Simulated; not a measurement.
## HgH2 (model cell, started as CdI2 type): following an unstable mode

Wanted: the energy along a soft mode of HgH2 (model cell, started as CdI2 type) and the structure at the end.

Main program and level: unnamed code; DFT PBE, scalar-relativistic, plane waves, PAW.

Report form: the programs' logs are mostly left out.

The structure was built from a prototype and need not be the compound's stable phase.

## (1) The starting structure

The structure is trigonal, space group P-3m1 (No. 164). The conventional cell has a = 3.268 Å, b = 3.268 Å, c = 5.406 Å, α = 90.00°, β = 90.00°, γ = 120.00°. Nearest to Hg lie 6 H at 2.11 Å. H has 3 Hg at 2.11 Å nearest. Farther neighbours are not listed.

## (2) The dispersion

The cell comes from relaxations at this level that are not shown. Stability and thermal properties need the whole zone. Linear response on a 3×3×2 q mesh gives force constants as far as a supercell of that size would.

input.yaml

```yaml
crystal:
  lattice:
    - [3.2683265306, 0.0, 0.0]
    - [-1.6341632653, 2.8304538034, 0.0]
    - [0.0, 0.0, 5.405765406]
  atoms:
    - { symbol: Hg, position: [0.0, 0.0, 0.0] }
    - { symbol: H, position: [0.3333333333, 0.6666666667, 0.1736023146] }
    - { symbol: H, position: [0.6666666667, 0.3333333333, 0.8263976854] }
kpoints:
  mp_grid: { grid: [12, 12, 8] }
hamiltonian:
  xc: pbe
scf:
  occupations: { method: methfessel_paxton, width: 0.15 }
output:
  eigenvalues: true
phonons:
  method: dfpt
  qmesh: [3, 3, 2]
  temperatures: { t_max: 1000, t_step: 50 }
  qpath:
    path:
      - [[0.0, 0.0, 0.0], [0.5, 0.0, 0.0], [0.33333333, 0.33333333, 0.0], [0.0, 0.0, 0.0], [0.0, 0.0, 0.5], [0.5, 0.0, 0.5], [0.33333333, 0.33333333, 0.5], [0.0, 0.0, 0.5]]
      - [[0.5, 0.0, 0.5], [0.5, 0.0, 0.0]]
      - [[0.33333333, 0.33333333, 0.5], [0.33333333, 0.33333333, 0.0]]
    npoints: 10
```

Launch:

```console
$ dft run input.yaml --threads 4 --pin off --max-ram 7168MiB --backend cpu --events-out ev --progress --plain --runs-dir out
```

The job ended after 2.3 min (4 threads of Intel Xeon Platinum 8488C (Sapphire Rapids), shared host; peak memory 1.3 GiB; 8.8 min of CPU time).

Numbers from this step:

- volume per atom: 16.67 Å³
- gap on the k-mesh: 0 eV
- sum-rule residual before enforcement: 3.38e-5 eV/Å²
- lowest frequency on the path: -906.9 cm⁻¹
- point group: -3m
- highest frequency on the path or at a solved wavevector: 903.5 cm⁻¹
- highest optical mode at the zone centre (no LO-TO term): 898.8 cm⁻¹
- lowest optical zone-centre mode: -634.3 cm⁻¹
- lowest mode on the q mesh (acoustic modes at Γ apart): -841.5 cm⁻¹

Frequencies (cm⁻¹) solved at each irreducible wavevector; negative means imaginary. Frequencies by wavevector, by row:

```tsv
q in reciprocal lattice units	star	mode 1	mode 2	mode 3	mode 4	mode 5	mode 6	mode 7	mode 8	mode 9
0 0 0	1	-634.3	-634.3	-329	-329	0	0	0	683.9	898.8
0 0 -0.5	1	-646.5	-646.5	-330.1	-330.1	0.7	0.7	7.5	709.4	885.7
0 0.3333 0	6	-841.5	-40.5	36	87.4	302.3	401.3	684.5	753.3	859.2
0 0.3333 -0.5	6	-839.4	-38.8	36	87	301.8	400.2	685.4	757.1	857
0.3333 0.3333 0	2	-390.6	-390.6	-55.5	103.7	103.7	548.6	627.7	844	844
0.3333 0.3333 -0.5	2	-403.1	-403.1	-55.7	102.2	102.2	546.9	627.4	844.4	844.4
```

Interpolated from a 3×3×2 q mesh. The phonon branches at the labelled points (cm⁻¹):

```tsv
point	branch 1	branch 2	branch 3	branch 4	branch 5	branch 6	branch 7	branch 8	branch 9
Γ	-634	-634	-329	-329	0	0	0	684	899
halfway	-773	-354	19	30	74	379	523	723	866
M	-907	-41	38	97	320	599	742	814	902
halfway	-739	-48	-47	93	218	571	671	830	881
K	-391	-391	-56	104	104	549	628	844	844
halfway	-594	-556	23	41	79	394	565	768	859
Γ	-634	-634	-329	-329	0	0	0	684	899
halfway	-640	-640	-330	-330	1	1	5	696	893
A	-646	-646	-330	-330	1	1	8	709	886
halfway	-772	-356	20	30	74	379	521	733	860
L	-905	-41	39	97	317	592	744	816	904
halfway	-740	-54	-48	93	205	565	672	832	882
H	-403	-403	-56	102	102	547	627	844	844
halfway	-594	-555	25	41	78	394	566	773	854
A	-646	-646	-330	-330	1	1	8	709	886
jump to L	-905	-41	39	97	317	592	744	816	904
halfway	-906	-41	39	97	318	595	743	815	903
M	-907	-41	38	97	320	599	742	814	902
jump to H	-403	-403	-56	102	102	547	627	844	844
halfway	-397	-397	-56	103	103	548	628	844	844
K	-391	-391	-56	104	104	549	628	844	844
```

Symmetry leaves 6 wavevectors to solve. The lowest mode among them, the acoustic zeros apart, lies at q = (0, 0.333, 0) and is imaginary, 841.5i cm⁻¹, so the energy falls along it. Between them the interpolated path dips to 907i cm⁻¹.

## (3) The mode frozen in, largest atomic shift 0 Å

The mode followed lies at q = (0, 0, -0.5) with frequency 646.5i cm⁻¹ and is 2-fold degenerate, one of the unstable modes though not the softest. At small amplitude the distorted cell has space group no. 15 by a symmetry search on the positions. The undistorted cell that holds it gives the zero of energy on the same k mesh.

System of this step: HgH2 (model cell, started as CdI2 type). Symmetry: P-3m1, No. 164, trigonal system. Conventional cell: a = 3.268 Å, b = 3.268 Å, c = 5.406 Å, α = 90.00°, β = 90.00°, γ = 120.00°. Hg has 6 H at 2.11 Å nearest. Nearest to H lie 3 Hg at 2.11 Å. Farther neighbours are not listed.

input.yaml

```yaml
crystal:
  lattice:
    - [3.2683265306, 0.0, 0.0]
    - [-1.6341632653, 2.8304538034, 0.0]
    - [0.0, 0.0, 10.8115308121]
  atoms:
    - { symbol: Hg, position: [0.0, 0.0, 0.0] }
    - { symbol: Hg, position: [0.0, 0.0, 0.5] }
    - { symbol: H, position: [0.3333333333, 0.6666666667, 0.0868011573] }
    - { symbol: H, position: [0.3333333333, 0.6666666667, 0.5868011573] }
    - { symbol: H, position: [0.6666666667, 0.3333333333, 0.4131988427] }
    - { symbol: H, position: [0.6666666667, 0.3333333333, 0.9131988427] }
kpoints:
  mp_grid: { grid: [12, 12, 4] }
hamiltonian:
  xc: pbe
scf:
  occupations: { method: methfessel_paxton, width: 0.15 }
output:
  forces: true
  stress: true
  eigenvalues: true
```

Run time: 1.4 s. Hardware: 4 threads; peak memory 0.52 GiB.

This step gave:

| Item | Value |
| --- | --- |
| pressure | 0.002742 GPa |
| energy from the undistorted cell | 0 meV/atom |

The run ends at a pressure of 0.00 GPa, with forces up to 2.3e-4 eV/Å.

## (4) The mode frozen in, largest atomic shift 0.6 Å

The atoms are moved along the unstable eigenvector, the largest shift by 0.6 Å, with the cell fixed.

input.yaml, the sections that differ from step 3:

```yaml
crystal:
  lattice:
    - [3.2683265306, 0.0, 0.0]
    - [-1.6341632653, 2.8304538034, 0.0]
    - [0.0, 0.0, 10.8115308121]
  atoms:
    - { symbol: Hg, position: [0.0, 0.0, 0.0] }
    - { symbol: Hg, position: [0.0, 0.0, 0.5] }
    - { symbol: H, position: [0.3333333333, 0.4830864783, 0.0868011573] }
    - { symbol: H, position: [0.3333333333, 0.850246855, 0.5868011573] }
    - { symbol: H, position: [0.6666666667, 0.149753145, 0.4131988427] }
    - { symbol: H, position: [0.6666666667, 0.5169135217, 0.9131988427] }
# kpoints, hamiltonian, scf, output: as in step 3
```

The job ended after 2.9 s (4 threads; peak memory 0.67 GiB).

Numbers from this step:

- pressure: 6.664 GPa
- gap on the k-mesh: 1.637 eV
- energy from the undistorted cell: -141.1 meV/atom

The energy, extrapolated to zero smearing, is -141.12 meV/atom against the undistorted cell.

The run ends at a pressure of 6.66 GPa, with forces up to 0.99 eV/Å.

## (5) Energy along the mode, all amplitudes (two of the runs are shown above)

An imaginary frequency means negative curvature, so the energy should fall and then rise again as anharmonic terms take over.

This step gave:

```yaml
depth_at_the_lowest_point_sampled: 141.1 meV/atom
largest_atomic_shift_at_that_point: 0.6 Å
```

Energy from the parent against largest atomic shift:

```tsv
largest atomic shift (Å)	energy from the parent (meV/atom)
0.000	0
0.040	-0.803
0.080	-2.36
0.140	-6.12
0.220	-17.5
0.320	-42.4
0.450	-96.3
0.600	-141
```

Displacement at unit largest shift by atom:

```tsv
atom	x (Å)	y (Å)	z (Å)	size
Hg1	0.000	0.000	0.000	0.000
Hg2	0.000	0.000	0.000	0.000
H3	0.500	-0.866	0.000	1.000
H4	-0.500	0.866	0.000	1.000
H5	0.500	-0.866	0.000	1.000
H6	-0.500	0.866	0.000	1.000
```

The lowest of the steps tried is the last one, at 0.6 Å, 141 meV/atom below the parent; the bottom of the well need not coincide with a step.

## (6) Relaxing from the distorted cell

Starting from the lowest point found, all atoms and the cell are let go, so that strain and other modes of the same symmetry can join in.

Edit input.yaml of step 4 so:

```diff
@@ -22 +22,6 @@
   eigenvalues: true
+relax:
+  adjacent_minimum: "off"
+  f_tol: 0.002
+  max_steps: 120
+  cell: { stress_tol: 0.03 }
```

Elapsed: 1.7 min, on 4 threads; peak memory 0.88 GiB; 6.7 min of CPU time.

The steps of the relaxation (22 of 26):

```tsv
step	energy less that of the first step (eV)	largest force component (eV/Å)	pressure (GPa)	volume (Å³)
1	0.0000	0.7270	6.66	100.02
2	-0.7708	0.5514	2.74	108.23
3	-1.1719	0.4138	0.20	118.99
5	-1.3291	0.0522	0.10	129.05
6	-1.3409	0.0304	0.04	128.99
7	-1.3441	0.0042	-0.05	129.30
8	-1.3460	0.0123	0.09	127.97
9	-1.3477	0.0031	-0.01	127.60
11	-1.3480	0.0003	0.00	127.26
12*	-1.3851	0.0041	0.34	127.26
13	-1.3922	0.0035	0.27	129.28
14	-1.3983	0.0170	0.05	134.55
15	-1.3977	0.0088	0.06	138.07
16	-1.3977	0.0030	0.03	138.74
18	-1.3947	0.0298	0.11	146.07
19	-1.3932	0.0088	-0.03	148.50
20	-1.3934	0.0049	0.02	148.50
21	-1.3942	0.0012	0.01	147.60
22	-1.3938	0.0007	0.01	148.08
24*	-1.4068	0.0023	0.00	150.06
25	-1.4073	0.0009	0.00	149.47
26*	-1.4071	0.0010	0.00	149.47
```

Relaxation steps marked * repeat the geometry before them on a plane-wave basis chosen anew for their cell, so energy and pressure can jump there. Other such steps can lie between the rows shown.

Forces are held to the 4 operations that the run works with; a distortion that breaks them can't arise in this run.

```tsv
cell as run	before	after	change
a (Å)	3.268	3.948	+20.8 %
b (Å)	3.268	3.767	+15.3 %
c (Å)	10.812	11.436	+5.8 %
β (°)	90.00	90.48	+0.5 %
γ (°)	120.00	118.49	-1.3 %
volume (Å³/atom)	16.67	24.91	+49.4 %
```

The atoms that moved most (Å, as changes of fractional coordinates times the final cell):

```tsv
atom	dx	dy	dz	length
H6	0.316	0.516	-0.259	0.658
H4	-0.605	-0.015	0.259	0.658
H3	-0.316	-0.516	0.259	0.658
H5	0.605	0.015	-0.259	0.658
```

This step gave:

```
pressure          : -0.001110 GPa
gap on the k-mesh : 3.618 eV
volume per atom   : 24.91 Å³
```

The distorted start has space group C2/c; the relaxation ends in C2/c.

## (7) The new phase in its own primitive cell

The relaxed structure is symmetrised, reduced to its primitive cell and relaxed tightly, as its phonons need.

input.yaml

```yaml
crystal:
  lattice:
    - [3.4699017516, -1.8835635393, 0.0]
    - [3.4699017516, 1.8835635393, 0.0]
    - [-0.1084149469, 0.0, 11.4350177599]
  atoms:
    - { symbol: Hg, position: [0.0, 0.0, 0.5] }
    - { symbol: Hg, position: [0.0, 0.0, 0.0] }
    - { symbol: H, position: [0.8505992903, 0.3299003381, 0.6092555056] }
    - { symbol: H, position: [0.3299003381, 0.8505992903, 0.1092555056] }
    - { symbol: H, position: [0.6700996619, 0.1494007097, 0.8907444944] }
    - { symbol: H, position: [0.1494007097, 0.6700996619, 0.3907444944] }
kpoints:
  mp_grid: { grid: [6, 6, 2] }
hamiltonian:
  xc: pbe
scf:
  occupations: { method: fixed }
output:
  forces: true
  stress: true
  eigenvalues: true
relax:
  adjacent_minimum: "off"
  f_tol: 0.001
  max_steps: 60
  cell: { stress_tol: 0.01 }
```

The job ended after 25 s (4 threads; peak memory 0.55 GiB; 93 s of CPU time).

Step by step (22 of 26):

```tsv
step	energy less that of the first step (eV)	largest force component (eV/Å)	pressure (GPa)	volume (Å³)
1	0.0000	0.0009	0.00	149.47
2	0.0000	0.0005	0.00	149.49
3	0.0000	0.0017	0.01	149.65
5	0.0001	0.0005	0.00	149.96
6	0.0001	0.0002	0.00	149.99
7	0.0001	0.0008	0.00	150.11
8	0.0001	0.0008	0.00	150.20
9	0.0001	0.0009	-0.01	150.18
11	-0.0003	0.0012	-0.01	149.38
12	-0.0007	0.0014	0.00	148.45
13	-0.0010	0.0018	-0.01	147.80
14	-0.0011	0.0006	0.00	147.55
15*	-0.0008	0.0005	0.00	147.55
16	-0.0023	0.0353	0.12	144.12
18	-0.0022	0.0009	0.00	145.07
19*	-0.0015	0.0010	0.00	145.07
20	-0.0028	0.0244	0.09	142.18
21	-0.0024	0.0005	0.00	143.55
22	-0.0026	0.0007	0.00	143.20
24	-0.0026	0.0076	0.03	141.92
25	-0.0025	0.0005	0.00	142.21
26*	-0.0021	0.0005	0.00	142.21
```

Relaxation steps marked * repeat the geometry before them on a plane-wave basis chosen anew for their cell, so energy and pressure can jump there. Other such steps can lie between the rows shown.

The run keeps the 4 symmetry operations that it works with, so distortions that break them were not tested.

```tsv
cell as run	before	after	change
a (Å)	3.948	4.017	+1.7 %
b (Å)	3.948	4.017	+1.7 %
c (Å)	11.436	10.897	-4.7 %
α (°)	90.48	99.78	+10.3 %
β (°)	90.48	99.78	+10.3 %
γ (°)	56.99	55.51	-2.6 %
volume (Å³/atom)	24.91	23.70	-4.9 %
```

The atoms that moved most (Å, as changes of fractional coordinates times the final cell):

```tsv
atom	dx	dy	dz	length
H3	0.244	-0.008	0.051	0.249
H4	0.244	0.008	0.051	0.249
H6	-0.244	0.008	-0.051	0.249
H5	-0.244	-0.008	-0.051	0.249
```

Final coordinates:

```xyz
6
Lattice="3.5408 -1.8704 -0.3130 3.5408 1.8704 -0.3130 -1.1420 0.0000 10.8371" Properties=species:S:1:pos:R:3 pbc="T T T"
Hg   -0.5710    0.0000    5.4185
Hg    0.0000    0.0000    0.0000
H     3.7279   -0.9819    6.2840
H     4.2989    0.9819    0.8655
H     1.6408   -0.9819    9.3457
H     2.2118    0.9819    3.9272
```

This step gave:

| Property | Result |
| --- | --- |
| pressure | 0.002070 GPa |
| gap on the k-mesh | 3.437 eV |
| volume per atom | 23.70 Å³ |
| direct gap on mesh | 4.009 eV |

The largest force component left is 0.49 meV/Å and the pressure is 0.002 GPa, within the tolerances set. The cell now holds 23.70 Å³/atom.

## (8) Modes of the new phase, k-mesh 6×6×2, occupations fixed

A relaxed structure may still be a saddle point, so its zone-centre modes are computed. The response to a homogeneous field gives the Born charges and the dielectric tensor, and its change with displacement the Raman tensors.

input.yaml

```yaml
crystal:
  lattice:
    - [3.5408352029, -1.8704418348, -0.3129549421]
    - [3.5408352029, 1.8704418348, -0.3129549421]
    - [-1.1419703106, 0.0, 10.8370733503]
  atoms:
    - { symbol: Hg, position: [0.0, 0.0, 0.5] }
    - { symbol: Hg, position: [0.0, 0.0, 0.0] }
    - { symbol: H, position: [0.8882396457, 0.3632670368, 0.6160029135] }
    - { symbol: H, position: [0.3632670368, 0.8882396457, 0.1160029135] }
    - { symbol: H, position: [0.6367329632, 0.1117603543, 0.8839970865] }
    - { symbol: H, position: [0.1117603543, 0.6367329632, 0.3839970865] }
kpoints:
  mp_grid: { grid: [6, 6, 2] }
hamiltonian:
  xc: pbe
scf:
  occupations: { method: fixed }
output:
  eigenvalues: true
phonons:
  method: dfpt
  dielectric: true
  rigid_motions: translations
  raman: true
```

Elapsed: 4.8 min, on 4 threads; peak memory 2.2 GiB.

Numbers from this step:

* sum-rule residual before enforcement: 3.23e-5 eV/Å²
* miss of the charge sum rule: 0.001093 e
* estimated error of the dielectric tensor: 0.007030
* estimated error of the Born charges: 0.02093 e
* point group: 2/m
* highest optical mode at the zone centre (no LO-TO term): 1975 cm⁻¹
* lowest optical zone-centre mode: -1.24 cm⁻¹
* mean high-frequency dielectric constant: 2.614
* largest Born charge (third of the trace): 0.7107 e
* top of the zone-centre spectrum with the field: 1975 cm⁻¹

Patterns of degenerate modes are one choice out of their space. Modes at Γ, with each element's share of the kinetic energy:

```tsv
mode	frequency (cm⁻¹)	symmetry	Hg %	H %
1	-1.2	Bu	99	1
2	0.0	acoustic	99	1
3	0.0	acoustic	99	1
4	0.0	acoustic	99	1
5	4.1	Au	99	1
6	9.3	Au	99	1
7	213.7	Bg	0	100
8	215.3	Ag	0	100
9	279.4	Bg	0	100
10	282.0	Ag	0	100
11	732.8	Bu	1	99
12	734.0	Au	1	99
13	745.0	Bu	1	99
14	746.1	Au	1	99
15	1839.0	Bu	1	99
16	1860.9	Au	1	99
17	1975.1	Bg	0	100
18	1975.2	Ag	0	100
```

Displacements in mode 7 (213.7 cm⁻¹), the largest set to 1:
```
Hg1  0.00  0.00  0.00
Hg2  0.00  0.00  0.00
H3  -1.00  0.71  0.11
H4   1.00  0.71 -0.11
H5  -1.00 -0.71  0.11
H6   1.00 -0.71 -0.11
```

Displacements in mode 9 (279.4 cm⁻¹), the largest set to 1:
```
Hg1  0.00  0.00  0.00
Hg2  0.00  0.00  0.00
H3   0.52  0.89 -1.00
H4  -0.52  0.89  1.00
H5   0.52 -0.89 -1.00
H6  -0.52 -0.89  1.00
```

Optical modes at the zone centre, without and with the macroscopic field of the longitudinal modes; each column is sorted by frequency, so a row need not hold one and the same mode. Modes with and without the field, by row:

```tsv
rank among optical modes	no field (cm⁻¹)	q along (1, 0, 0) (cm⁻¹)	q along (0, 1, 0) (cm⁻¹)	q along (0, 0, 1) (cm⁻¹)
1	-1.2	-1.2	-1.2	-1.2
2	4.1	4.1	4.1	4.1
3	9.3	9.3	9.3	9.3
4	213.7	213.7	213.7	213.7
5	215.3	215.3	215.3	215.3
6	279.4	279.4	279.4	279.4
7	282	282	282	282
8	732.8	732.8	732.8	733.7
9	734	734	745	734
10	745	746.1	745.8	746.1
11	746.1	760.5	757.2	746.2
12	1839	1854	1839	1857
13	1861	1861	1882	1861
14	1975	1975	1975	1975
15	1975	1975	1975	1975
```

Born charge (rows field, columns displacement) (e), principal values of the symmetric part by kind of site:

```tsv
atom	atoms with these values	low	middle	high	mean
Hg1	2	0.3569	0.4741	1.3012	0.7107
H3	4	-0.6482	-0.2385	-0.1793	-0.3553
```

In full for H3:

```
-0.3358 -0.1469 -0.1387
-0.1465 -0.4453 -0.1593
-0.1094 -0.1345 -0.2849
```

High-frequency dielectric tensor:

```
2.67 0.00 0.13
0.00 2.98 0.00
0.13 0.00 2.19
```

Transverse modes; imaginary modes are left out. Infrared lines, with heights relative to the strongest:

```tsv
position (cm⁻¹)	lines merged	relative intensity
4	1	0.0
9	1	0.0
214	1	0.0
215	1	0.0
279	1	0.0
282	1	0.0
733	1	1.1
734	1	35
745	1	23
746	1	0.4
1839	1	100
1861	1	79
1975	2	0.0
```

Activity x (w_L - w)^4 (n + 1)/w, 532 nm, 300 K; imaginary modes are left out; modes without the macroscopic field alone. Raman lines, with heights relative to the strongest:

```tsv
position (cm⁻¹)	lines merged	relative intensity
4	1	0.0
9	1	0.0
214	1	12
215	1	92
279	1	26
282	1	100
733	1	0.0
734	1	0.0
745	1	0.0
746	1	0.0
1839	1	0.0
1861	1	0.0
1975	2	66
```

Before it was imposed, the acoustic sum rule was missed by 3.2e-5 eV/Å² and the charge sum rule by 0.0011 e. Small misses are needed for a sound result but don't prove that mesh and cutoff are converged. The lowest optical mode is slightly imaginary, 1.2i cm⁻¹, too near zero to call.

## (9) What came out

```
unstable mode of the parent                                                      : q = (0, 0, -0.5), 646i cm⁻¹
depth at the lowest point sampled                                                : 141 meV/atom
largest atomic shift at that point                                               : 0.6 Å
space group reached (within 0.01 Å)                                              : C2/c
energy gained over the parent (first relaxation, on the mesh of the frozen mode) : 376 meV/atom
volume per atom, phase reached                                                   : 23.7 Å³
gap on the k-mesh, phase reached                                                 : 3.44 eV
lowest optical zone-centre mode, phase reached                                   : -1.2 cm⁻¹
highest optical mode at the zone centre (no LO-TO term), phase reached           : 1975 cm⁻¹
```

In words: Along this mode the structure falls into C2/c, 376 meV/atom below the parent. At the parent's cell the well is 141.1 meV/atom deep on the steps tried, with its lowest point at a shift of 0.6 Å. That is the last step tried, so the steps alone don't bracket the bottom of the well. Relaxing atoms and cell changes the gain by +234.52 meV/atom against the lowest step (energies at zero smearing). Most of the total comes from this relaxation. The lowest mode at the zone centre of the new cell, 1.2i cm⁻¹, is too near zero to call. Of the 3 patterns followed to their end from this parent, this one reaches the lowest energy. Each path keeps the symmetry of its pattern, so a lower phase may lie along a pattern not tried. With no gap, or one that is small against the smearing, the frequencies hang on the k mesh and the smearing, most of all near Kohn anomalies. An optical mode within 15 cm⁻¹ of zero is at the mercy of small errors in the force constants, and even its sign is uncertain. Spin-orbit coupling is left out, which can matter for the heavy elements here. A phonon run warned that its eigensolver left some bands unconverged in a pass. The starting cell was built on a prototype and not taken from a measurement, so the phase need not exist.

[Logs are printed without paths, hosts, clocks, repeated set-up lines and the standing remarks that a program may print on its own settings, such as how far it seeks lower states.]

[Hosts, paths, dates, database ids (printed as entryN), source tags and the programs' standing remarks are cut or masked in the printed files.]
